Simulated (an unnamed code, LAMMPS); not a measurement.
# A ladder of settings on Ni53Al47 (at. %) with crystalline order left by the classical run (60 atoms), part 3 of 3

Aim: see how far forces, energy and pressure of Ni53Al47 (at. %) with crystalline order left by the classical run (60 atoms) move when the settings change, and what each change costs. A setting counts as converged where the r.m.s. difference of forces stays under 1 % of the r.m.s. force.

unnamed code; Kohn-Sham DFT, PBE, PAW (set soft_2), plane waves.

The cell: 32 Ni and 28 Al. The quench rate of 5 K/ps far exceeds what a furnace or splat quench reaches. The starting topology of bonds comes from the classical model.

So far. Step 6 (Γ point alone): Forces differ from the reference by 112 meV/Å r.m.s., 40 % of their size, far over a tolerance of 1 %; the energy by +80 meV/atom and the pressure by +0.30 GPa. The setting is coarser than the default on purpose. Step 7 (RPW86 exchange with PBE correlation+rVV10): Forces differ from the reference by 35 meV/Å r.m.s., 12 % of their size; the pressure by +0.89 GPa.

### Step 8. Support functions low

The cell is solved in localised support functions. The level low gives here a grid of 48×48×48 points and a radius of 3.63 Å.

This step: Kohn-Sham DFT, PBE, PAW (set soft_2), localised support functions (low) (unnamed code).

Input file input.yaml:

```yaml
crystal:
  lattice:
    - [9.16945, 0.0, 0.0]
    - [0.0, 9.16945, 0.0]
    - [0.0, 0.0, 9.16945]
  atoms:
    [... the 60 atom lines of step 3 ...]
magnetization:
  spin_polarized: true
kpoints:
  mp_grid: { grid: [2, 2, 2] }
hamiltonian:
  xc: pbe
scf:
  occupations: { method: methfessel_paxton, width: 0.15 }
  eigensolver: { kind: { support_functions: { accuracy: low } } }
  max_iter: 150
  lower_state_search: "off"
output:
  forces: true
  stress: true
```

Command:

```console
> dft run input.yaml --threads 8 --pin off --max-ram 15872MiB --backend cpu --events-out ev --progress --plain --runs-dir out
```

Numbers of over 12 decimals in the logs are rounded to 6 here.

The log of the run:

```text
Warning: scf.eigensolver.kind.support_functions: disabling space-group detection — the functions' gradient is summed over unrotated k-points, so no spatial operation reduces the k-mesh or symmetrises the density; time reversal is kept, so that k and −k are solved as one point where they differ and the mesh holds both, and exact exchange and, on two spinor components, a DFT+U term hold to it where the run has them: [...]
settings of this run that can trade accuracy for cost: scf.eigensolver.kind.support_functions; scf.eigensolver.kind.support_functions.accuracy: low [...]
no check for spin states of lower energy is made in this run (scf.lower_state_search: off)
[...]
Crystal: 60 atoms, lattice volume = 770.956 Å³
Basis set: ecut = 420 eV, 15155 PW (Γ), exchange–correlation on 128×128×128 points (8 copies of the dense FFT grid, shifted against one another)
Bands: 408, of which v1, the nominal top of the filled ones, is band 330 counted from 1 (329 counted from 0)
Symmetry: 1 space group operations
k-points: 8
[...]
Starting moments: Σ|m| = 19.2 μB on 32 of 60 sites
Other spin states: not tried
[...]
Eigensolver: Support functions (low, 48×48×48 points, laid for a spacing of at most 0.228497 Å, radius 3.627956 Å, 1 species' potentials softened for the grid, 2 wholly corrected for its errors in the mean over positions, 2 with the egg-box correction, energy correction by stochastic trace)
[...]
SCF iter   1: F=—  HF=-201939.368025 eV  |F-HF|=—  |Δ(HF+E_count)|=         —  Δρ=1.14e-1 (↑3.56e-2 ↓1.14e-1)  dr2=1.66e2  dr2_m=1.21e1  M=3.820 μB ∫|m|=4.744 μB  β_m=0.30  ethr=1.00e-1
[...]
SCF iter   2: F=—  HF=-201953.712746 eV  |F-HF|=—  |Δ(HF+E_count)|=    1.43e1  S|Δr|=    0.00e0  Δρ=5.18e-2 (↑5.18e-2 ↓2.21e-2)  dr2=2.17e1  dr2_m=3.73e0  M=5.481 μB ∫|m|=6.856 μB  β_m=0.30  ethr=2.51e-2
[...]
SCF iter   8: F=—  HF=-201946.099822 eV  |F-HF|=—  |Δ(HF+E_count)|=   5.00e-2  S|Δr|=    0.00e0  Δρ=1.25e-2 (↑1.25e-2 ↓2.85e-3)  dr2=8.38e-1  dr2_m=3.50e-1  M=2.247 μB ∫|m|=3.085 μB  β_m=0.61  ethr=1.79e-4
[...]
SCF iter  10: F=—  HF=-201946.095428 eV  |F-HF|=—  |Δ(HF+E_count)|=   1.16e-2  S|Δr|=    0.00e0  Δρ=4.59e-3 (↑4.59e-3 ↓4.07e-3)  dr2=5.58e-1  dr2_m=1.22e-2  M=1.587 μB ∫|m|=2.261 μB  β_m=1.20  ethr=2.53e-5  κ⁻¹=3.3e-1(r=2)
[...]
SCF iter  33: F=—  HF=-201946.173854 eV  |F-HF|=—  |Δ(HF+E_count)|=   7.38e-4  S|Δr|=    0.00e0  Δρ=2.20e-5 (↑1.25e-5 ↓2.20e-5)  dr2=3.43e-6  dr2_m=6.11e-7  M=0.014 μB ∫|m|=0.020 μB  β_m=1.20  ethr=4.10e-10  κ⁻¹=4.8e-4(r=8)
SCF iter  34: F=-201946.174556 eV  HF=-201946.174555 eV  |F-HF|=1.26e-6  |Δ(HF+E_count)|=   7.01e-4  S|Δr|=    0.00e0  Δρ=9.08e-6 (↑7.08e-6 ↓9.08e-6)  dr2=1.19e-6  dr2_m=5.85e-8  M=0.007 μB ∫|m|=0.011 μB  ethr=4.10e-10
SCF 1 converged in 34 iterations: F = -201946.213649 eV  dr2 = 1.19e-6
[...]
SCF converged after 34 iterations
Magnetization: 0.0068 μB (330.0034 up, 329.9966 down)
Absolute magnetization: 0.0108 μB (∫|ρ↑−ρ↓|, with the PAW one-centre terms)
[...]
Per-site moments (μB) at R_I (Å): [(0.000431216, 1.011458), (0.000138401, 1.023499), (0.000100287, 1.014329), (0.000129941, 1.015743), (-0.000101239, [...]
Free energy (F): -201946.213649 eV
[...]
Internal energy: -201946.212360 eV  (E = F + TS)
E sigma→0 (E₀):  -201946.213326 eV
Entropy (-TS):   -0.001289 eV (-0.021 meV/atom)
Fermi energy:    12.806409 eV
[...]
Σ components = -201946.213649   (vs F -201946.213649, Δ=0.00e0)
--- Forces (eV/Å), atoms counted from 1 ---
  atom   1  Ni     0.47601215    -0.38391662     0.10754242
  atom   2  Ni    -0.25423066    -0.05077295     0.00214492
  atom   3  Ni     0.23337329    -0.28086537     0.43007783
  atom   4  Ni     0.26030932     0.22645331    -0.15946791
[...]
atom  60  Al    -0.28996012     0.20972914    -0.67612867
  max |Σ_I F_I| component: 5.51e-3 eV/Å
--- Stress (GPa, compression-positive) ---
       -7.393169      -1.552127       3.630959
       -1.552127      -1.198112       1.187904
        3.630959       1.187905      -3.101190
  P = ⅓ Tr σ = -3.8975 GPa (-38.975 kbar)
--- Band table (eV; the first three rows and the last of 16) ---
[...]
guard bands above this table: 69 of the run's 408 bands (output.publish_guard_bands: true publishes all)
[...]
```

Elapsed: 6.1 min, on 8 threads of Arm Neoverse V1, shared host; peak memory 2.8 GiB; 47 min of CPU time.

The program notes that the band table was not solved further than the SCF left it and it switched symmetry off.

Keys that differ from the reference: support_functions.accuracy = "low" and scf.max_iter = 150.

Forces differ from the reference by 0.41 meV/Å r.m.s., 0.14 % of their size, well within a tolerance of 1 %; the energy by -1.6 meV/atom.

### Step 9. All settings compared

Differences are against the plane-wave reference (Kohn-Sham DFT, PBE, PAW (set soft_2), plane waves), whose r.m.s. force component is 0.283 eV/Å. Energies are set beside the reference only for runs with its functional, potentials and electron count. The program adds a Pulay correction for the finite basis to its stress, so pressure follows the cutoff otherwise than in a code without one. Times are for 8 threads of Arm Neoverse V1, shared host. The reference's time includes the DOS, ELF and grids, which some other runs skip.

```tsv
run	Δ force, r.m.s. (meV/Å)	share of r.m.s. force (%)	Δ energy (meV/atom)	Δ pressure (GPa)	cycles	time	host memory (GiB)
reference	-	-	-	-	43	5.7 min	11
cutoff 600 eV	0.236	0.0834	-1.22	-0.0055	44	9.5 min	12
cutoff 200 eV	321	114	8125	-6.82	33	98 s	4.3
Γ point alone	112	39.5	79.9	0.303	40	38 s	2.0
rPW86 exchange with PBE correlation+rVV10	35.3	12.5	-	0.888	39	4.8 min	11
support functions low	0.408	0.144	-1.59	0.0025	34	6.1 min	2.8
```

### Step 10. What the reference run shows

With the settings judged, the reference run is read for its physics.

Neighbours are counted within 3.12 Å (Ni-Ni), 3.12 Å (Ni-Al), 3.12 Å (Al-Al).

Length of the force by element and coordination:

```tsv
element	coordination	atoms	mean length of the force (eV/Å)	spread	least	most
Al	all	28	0.456	0.172	0.0956	0.880
Al	10	2	0.453	0.0313	0.421	0.484
Al	11	7	0.443	0.153	0.0956	0.582
Al	12	18	0.466	0.191	0.0984	0.880
Al	13	1	0.389	0	0.389	0.389
Ni	all	32	0.446	0.206	0.101	0.851
Ni	10	1	0.380	0	0.380	0.380
Ni	11	12	0.437	0.245	0.101	0.851
Ni	12	19	0.456	0.182	0.157	0.815
```

States in the cell by windows of 1 eV, zero at the Fermi level; the larger projections on atomic orbitals stand beside the total:

```tsv
from (eV)	to (eV)	total up	total down	Ni d	Al p	Al s	Ni s
-14	-11	0.0	0.0	0.0	0.0	0.0	0.0
-11	-10	0.8	0.8	0.0	0.2	0.7	0.6
-10	-9	2.5	2.5	0.0	1.4	2.1	1.5
-9	-8	5.0	5.0	0.2	3.9	3.8	2.0
-8	-7	3.5	3.5	0.3	3.0	2.4	1.2
-7	-6	7.7	7.7	1.4	6.9	4.8	2.2
-6	-5	8.2	8.2	3.1	7.1	4.0	2.2
-5	-4	9.9	9.9	6.9	7.4	2.9	2.3
-4	-3	24.0	24.0	29.5	12.2	2.3	3.2
-3	-2	52.8	52.8	89.5	10.8	1.3	1.8
-2	-1	58.8	58.8	107.9	5.9	0.9	1.1
-1	0	29.8	29.8	48.8	6.9	1.4	1.3
0	1	11.9	11.9	11.7	7.5	1.9	1.6
1	2	7.7	7.7	4.3	6.2	1.9	1.5
2	3	11.6	11.6	4.5	8.3	4.2	3.5
3	4	11.9	11.9	3.3	8.6	4.3	3.8
4	5	9.7	9.7	1.9	7.2	3.0	3.2
```

The curve was stored every 0.100 eV, coarse against its broadening of 0.08 eV, so these counts are rough.

The stored curve holds about 406 of the 660 electrons; the rest, give or take the few that broadening carries across the Fermi level, lie in deeper levels below its range.

The levels nearest the highest filled one (over half full), pooled over k-points and spins:

```tsv
level less the highest filled one (eV)	occupation
-0.0225	0.677
-0.0225	0.677
-0.017	0.648
-0.017	0.648
0	0.555
0	0.555
0.0104	0.496
0.0104	0.496
0.0219	0.431
0.0219	0.431
0.0236	0.422
0.0236	0.422
```

Valence density in the bc plane at fractional x = 0.819, with atoms of Ni and Al within 0.2 Å of it. It is the smooth field of the valence electrons, not physical close to the nuclei.

Ten steps, logarithmic in the rise over the least value, from '0' (0 e/Å³) to '9' (42 e/Å³), each cell a mean:
```
00001232100000000000000000
00000110000000000000000000
00000010000000000000000000
00000112100000000011211000
00001133210000000024652100
11000123100000000137983100
23210111100000000137973101
67520000000001110013541012
89731011100002331001110014
78621124521013542100000013
33210158851113442100000001
11000158852001211000000000
00000124421000000000000000
00000011110000000000000000
00000000000000000000000000
00000000000000000111100000
00000000000000000122100000
00000000000000000122100000
00000000000112100011100000
00000000001356310000000000
00001121001589620000000000
00012564111488520000000000
00014897211244210000000000
00013675200011100000000000
```
Columns run along b (9.2 Å), rows up along c (9.2 Å). Atoms in or near the plane, at fractional coordinates: Ni at (0.30, 0.53), Ni at (0.49, 0.12), Ni at (0.78, 0.74), Ni at (0.04, 0.63), Al at (0.51, 0.85), Al at (0.75, 0.02).

ELF in the bc plane at fractional x = 0.819, with atoms of Ni and Al within 0.2 Å of it. It is the smooth field of the valence electrons, not physical close to the nuclei.

Values, 13 rows by 16 columns, each cell a mean:
```
0.28 0.46 0.34 0.23 0.20 0.23 0.40 0.50 0.52 0.61 0.58 0.33 0.33 0.61 0.63 0.46
0.10 0.41 0.46 0.25 0.20 0.26 0.48 0.17 0.10 0.32 0.58 0.45 0.38 0.40 0.55 0.31
0.45 0.49 0.35 0.19 0.21 0.21 0.47 0.29 0.15 0.40 0.44 0.24 0.36 0.27 0.30 0.47
0.27 0.24 0.24 0.19 0.18 0.20 0.35 0.47 0.45 0.40 0.28 0.25 0.48 0.32 0.23 0.27
0.50 0.42 0.21 0.25 0.20 0.21 0.26 0.25 0.21 0.21 0.22 0.26 0.26 0.25 0.28 0.21
0.30 0.26 0.23 0.22 0.38 0.35 0.21 0.23 0.24 0.27 0.22 0.42 0.47 0.44 0.44 0.25
0.35 0.33 0.32 0.21 0.36 0.34 0.25 0.40 0.27 0.21 0.27 0.44 0.36 0.29 0.53 0.46
0.49 0.46 0.45 0.33 0.24 0.26 0.40 0.45 0.43 0.37 0.32 0.38 0.47 0.48 0.47 0.44
0.55 0.55 0.46 0.31 0.29 0.29 0.38 0.45 0.49 0.48 0.31 0.22 0.24 0.32 0.34 0.41
0.55 0.57 0.37 0.26 0.26 0.22 0.28 0.33 0.37 0.43 0.27 0.21 0.18 0.27 0.41 0.46
0.17 0.45 0.33 0.23 0.24 0.27 0.21 0.27 0.29 0.23 0.32 0.30 0.34 0.46 0.51 0.18
0.35 0.48 0.25 0.28 0.26 0.22 0.21 0.41 0.45 0.24 0.45 0.38 0.36 0.55 0.55 0.32
0.55 0.45 0.23 0.43 0.38 0.20 0.25 0.24 0.27 0.39 0.52 0.09 0.07 0.41 0.57 0.53
```
Columns run along b (9.2 Å), rows up along c (9.2 Å). Atoms in or near the plane, at fractional coordinates: Ni at (0.30, 0.53), Ni at (0.49, 0.12), Ni at (0.78, 0.74), Ni at (0.04, 0.63), Al at (0.51, 0.85), Al at (0.75, 0.02).

Within 0.4 eV of the Fermi level the largest share is Ni d (65 % of the projected weight).

### Step 11. Local order

Bonds and neighbours are counted at the geometry of the runs.

Density 5.67 g/cm³, 12.85 Å³ an atom.

Pair distribution functions g(r), in bins of 0.1 Å:

```tsv
r (Å)	total	Ni-Ni	Ni-Al	Al-Al
2.25	0.00	0.00	0.00	0.00
2.35	0.06	0.21	0.00	0.00
2.45	2.40	1.78	3.81	0.00
2.55	7.47	5.35	10.80	2.63
2.65	4.14	4.48	4.20	3.54
2.75	1.36	0.65	1.46	2.08
2.85	1.09	0.75	0.59	2.70
2.95	0.63	0.70	0.23	1.43
3.05	0.18	0.39	0.07	0.17
3.15	0.14	0.00	0.14	0.32
3.25	0.45	0.68	0.13	0.88
3.35	0.15	0.21	0.00	0.41
3.45	0.37	0.30	0.28	0.67
3.55	0.70	1.14	0.43	0.74
3.65	0.89	1.35	0.61	0.93
3.75	0.71	0.69	0.73	0.68
3.85	0.62	0.89	0.46	0.63
3.95	0.57	0.69	0.27	1.10
4.05	0.29	0.44	0.12	0.48
4.15	0.55	0.69	0.44	0.64
4.25	0.66	0.66	0.53	0.95
4.35	1.62	1.77	1.41	1.90
4.45	2.13	2.06	2.21	2.04
4.55	2.09	2.03	2.38	1.51
```

Neighbours by pair of elements; one cutoff, the widest of the pairs' first minima of g(r), serves all pairs of this metal:

```tsv
pair A-B	cutoff (Å)	bonds	mean length (Å)	spread (Å)	shortest (Å)	B about A	A about B
Ni-Ni	3.12	82	2.63	0.142	2.39	5.12	5.12
Ni-Al	3.12	206	2.59	0.109	2.43	6.44	7.36
Al-Al	3.12	60	2.74	0.136	2.52	4.29	4.29
```

How many atoms have how many bonded neighbours:

```tsv
element	mean	10	11	12	13
Al	11.6	2	7	18	1
Ni	11.6	1	12	19	0
```

For some of the pairs, g(r) has its first main peak near 2.6 Å (Ni-Ni), 2.5 Å (Ni-Al) and 2.7 Å (Al-Al). By these cutoffs 64 % of Al atoms have 12 and 59 % of Ni atoms have 12 bonded neighbours.

Local excerpt of 14 atoms (numbers count through the whole input) about Al52, which has 10 bonded neighbours where the commonest count for Al is 12; x, y, z are measured from there.

```tsv
atom	x	y	z	distance (Å)	bonds	Fx	Fy	Fz (eV/Å)
Al52	0.00	0.00	0.00	0.00	10	-0.19	-0.34	-0.28
Ni19	0.63	-2.28	-0.55	2.43	11	-0.03	0.16	0.01
Ni11	-1.71	-0.74	-1.63	2.48	12	-0.48	0.19	0.51
Ni22	-0.21	-0.16	2.51	2.52	11	-0.51	0.37	-0.57
Ni28	0.50	0.46	-2.43	2.53	11	0.59	0.07	0.12
Ni23	-0.18	2.48	-0.94	2.65	12	0.19	0.08	0.71
Al58	2.23	1.26	-0.71	2.66	10	0.21	-0.20	-0.30
Al59	0.12	2.16	1.58	2.68	11	-0.04	-0.45	0.37
Al33	1.94	-1.36	1.44	2.77	12	0.14	-0.21	0.26
Al37	-2.47	1.37	-0.25	2.84	12	0.15	0.10	-0.06
Al50	-2.28	-1.29	1.09	2.84	12	0.46	-0.39	-0.05
Ni18	-0.29	-2.55	1.80	3.13	11	-0.01	0.09	0.05
Ni24	2.32	1.10	1.88	3.18	11	-0.02	0.28	-0.49
Ni4	2.93	-1.09	-0.91	3.26	10	0.26	0.23	-0.16
```

The column of bonds counts only the pairs Ni-Ni within 3.12 Å, Ni-Al within 3.12 Å, Al-Al within 3.12 Å; other neighbours, such as metal atoms beside each other in a compound, aren't counted, and periodic images can show an atom twice.

### Step 12. Results

```
free energy per atom        : -3365.7686 eV/atom
pressure                    : -3.9 GPa
r.m.s. force component      : 0.2827 eV/Å
wall time of the 6 DFT runs : 28 min
```

What this shows: Tightening the reference moves its forces by 0.083 % with a cutoff of 600 eV, within the tolerance. No finished run tests a denser k-mesh on its own, so convergence there is open, and in a cell without a clear gap sampling can be the largest error. Of the other numerical variants, support functions low (0.14 %) stays within 1 % of the reference; Γ point alone (40 %) and cutoff 200 eV (114 %) lie over 1 %. The change to rPW86 exchange with PBE correlation+rVV10 moves the forces by 35 meV/Å r.m.s. (12 %). Differences between support functions and plane waves include what basis error the plane-wave run still has.

62 levels are partly filled, by over 2 % (on the run's k-points), as in a metal. By these cutoffs 64 % of Al atoms have 12 and 59 % of Ni atoms have 12 bonded neighbours.

Caveats: In the spin-polarised runs the search for a state of lower energy was switched off. The geometry was minimised with a classical potential after classical dynamics and isn't relaxed at this level: its force components are 0.28 eV/Å r.m.s. The run was spin polarised, started with 32 parallel moments, ending at 0.0 μB in the cell; the starting moments vanished. The stress is far from hydrostatic: its diagonal is -7.4, -1.2, -3.1 GPa, compression counted positive. The pressure of -3.9 GPa belongs to a cell and atoms that aren't relaxed at this level.

[Logs are printed without paths, hosts, clocks, repeated set-up lines and the standing remarks that a program may print on its own settings, such as how far it seeks lower states.]

[Hosts, paths, dates, database ids (printed as entryN), source tags and the programs' standing remarks are cut or masked in the printed files.]
